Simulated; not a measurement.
# Random alloy of the zinc-blende GaAs-AlAs line, x = 0.25 (64 atoms), relaxed: mesh and functional compared

Which bonds does the relaxation leave, and how do the Kohn-Sham gap, forces and pressure change with k-mesh and functional?

Calculated with an electronic-structure code: Kohn-Sham DFT, PBE, PAW (set soft_2), plane waves; cutoff 420 eV, Γ point, fermi-dirac smearing of 0.025 eV.

**The cell**

The cell holds 64 atoms: 24 Ga, 32 As and 8 Al. Cell: a = 11.490 Å, b = 11.490 Å, c = 11.490 Å, α = 90.0°, β = 90.0°, γ = 90.0°. It derives from GaAs (zinc-blende GaAs-AlAs) and AlAs, repeated 2×2×2. Zinc-blende GaAs-AlAs: 64 atoms, 8 of 32 Ga sites given to Al at random, cell and internal coordinates interpolated linearly between the end members (Vegard's rule); not relaxed, displaced by a Gaussian of 0.02 Å. Lattice constants are starting values near those of PBE.

Cell and atoms were relaxed with PBE. The walk converged after 3 steps by the program's count, with a largest force component of 0.00602 eV/Å; it began at an r.m.s. force component of 0.22 eV/Å. The edges went from 11.490, 11.490, 11.490 to 11.488, 11.489, 11.489 Å, and the volume from 23.702 to 23.692 Å³ an atom (-0.0 %).

The input of the reference single point:

```yaml
crystal:
  lattice:
    - [11.48798, -0.0006, 0.00059]
    - [-0.0006, 11.48876, -0.001]
    - [0.00059, -0.001, 11.48873]
  atoms:
    - { symbol: Ga, position: [0.00013, 9.0e-05, 0.00017] }
    - { symbol: As, position: [0.12514, 0.12524, 0.12515] }
    - { symbol: Ga, position: [9.0e-05, 0.25026, 0.25012] }
    - { symbol: As, position: [0.12468, 0.37562, 0.37557] }
    [... 58 atom lines left out ...]
    - { symbol: Ga, position: [0.7504, 0.74993, 0.50026] }
    - { symbol: As, position: [0.87591, 0.87517, 0.62502] }
kpoints:
  mp_grid: { grid: [1, 1, 1] }
hamiltonian:
  xc: pbe
scf:
  occupations: { method: fermi_dirac, width: 0.025 }
output:
  forces: true
  stress: true
  populations: true
  dos:
    method: { smearing: { sigma: 0.08 } }
    de: 0.05
    projected: { site_lists: { Al: [Al], As: [As], Ga: [Ga] } }
  eigenvalues: true
  write_density: true
  write_potential: true
  volumetric_format: npy
```

**Bonds after relaxation**

Bonds by pair of elements; cutoffs follow the first minimum of g(r), held within bounds set by covalent radii, and pairs that aren't listed don't count as bonded:

```csv
pair A-B,cutoff (Å),bonds,mean length (Å),spread (Å),shortest (Å),B about A,A about B
As-Ga,2.88,96,2.49,0.001,2.49,3,4
As-Al,2.88,32,2.48,0.001,2.48,1,4
```

How many atoms have how many bonded neighbours:

| element | mean | 4 |
| --- | --- | --- |
| Al | 4 | 8 |
| As | 4 | 32 |
| Ga | 4 | 24 |

**Levels of theory**

Single points at the relaxed geometry:

```
functional  k-mesh  Kohn-Sham gap (eV)  pressure (GPa)  r.m.s. force component (eV/Å)  SCF cycles     time
       PBE   1×1×1               0.505            0.01                          0.002           9     99 s
       PBE   2×2×2               0.519           -0.13                          0.005           9  9.9 min
     HSE06   1×1×1               1.416           -2.00                          0.014          24   23 min
    r2SCAN   1×1×1               0.996           -2.47                          0.019           9  2.3 min
    PBEsol   1×1×1               0.429           -2.58                          0.025           8     57 s
```

The gap is that between the highest filled and lowest empty Kohn-Sham level on the run's k-points. Cutoffs: 420 eV for PBE, HSE06 and PBEsol; 500 eV for r2SCAN. Times come from shared hosts and are rough.

**Findings**

The Kohn-Sham gap is 0.50 eV with PBE on the 1×1×1 mesh and 0.52 eV on 2×2×2. On the 1×1×1 mesh HSE06 changes the gap by +0.91 eV against PBE. Carrying that shift over to the 2×2×2 mesh gives 0.52 + 0.91 = 1.43 eV, an estimate that takes the shift to be alike at all k-points. On the reference's mesh the gap changes with r2SCAN by +0.49 eV and PBEsol by -0.08 eV. Against the reference the pressure changes with HSE06 by -2.0 GPa, r2SCAN by -2.5 GPa and PBEsol by -2.6 GPa; a negative change means a smaller volume than PBE would take. The denser mesh moves the energy by -84.7 meV/atom and the pressure by -0.14 GPa, so the reference mesh, on which the relaxation ran, isn't converged.

Limits: All single points share the geometry relaxed with PBE. One random arrangement of the atoms on their sites. In some runs the program notes that it cut back its work space to fit the memory limit, the exchange threshold is loose for the stress and the SCF threshold is loose for the stress. Spin–orbit coupling is left out; it splits the top valence bands of compounds with Ge, As, Se, Sb or Te and narrows their gaps.

Wall times in the study that this comes from, which may hold more runs than are used here (AlGa3As4, 64 atoms), all on 4 threads of Intel Xeon at 2.50GHz (Skylake/Cascade Lake), shared host:

| run | level | k-mesh | cutoff | wall time |
| --- | --- | --- | --- | --- |
| SCF | PBE | 1×1×1 | 420 eV | 70 s |
| cell relaxation | PBE | 1×1×1 | 420 eV | 4.3 min |
| SCF and DOS | PBE | 1×1×1 | 420 eV | 99 s |
| SCF and DOS | PBE | 2×2×2 | 420 eV | 9.9 min |
| SCF and DOS | HSE06 | 1×1×1 | 420 eV | 23 min |
| SCF and DOS | r2SCAN | 1×1×1 | 500 eV | 2.3 min |
| SCF and DOS | PBEsol | 1×1×1 | 420 eV | 57 s |

[Logs are printed without paths, hosts, clocks, repeated set-up lines and the standing remarks that a program may print on its own settings, such as how far it seeks lower states.]

[Hosts, paths, dates, database ids (printed as entryN), source tags and the programs' standing remarks are cut or masked in the printed files.]
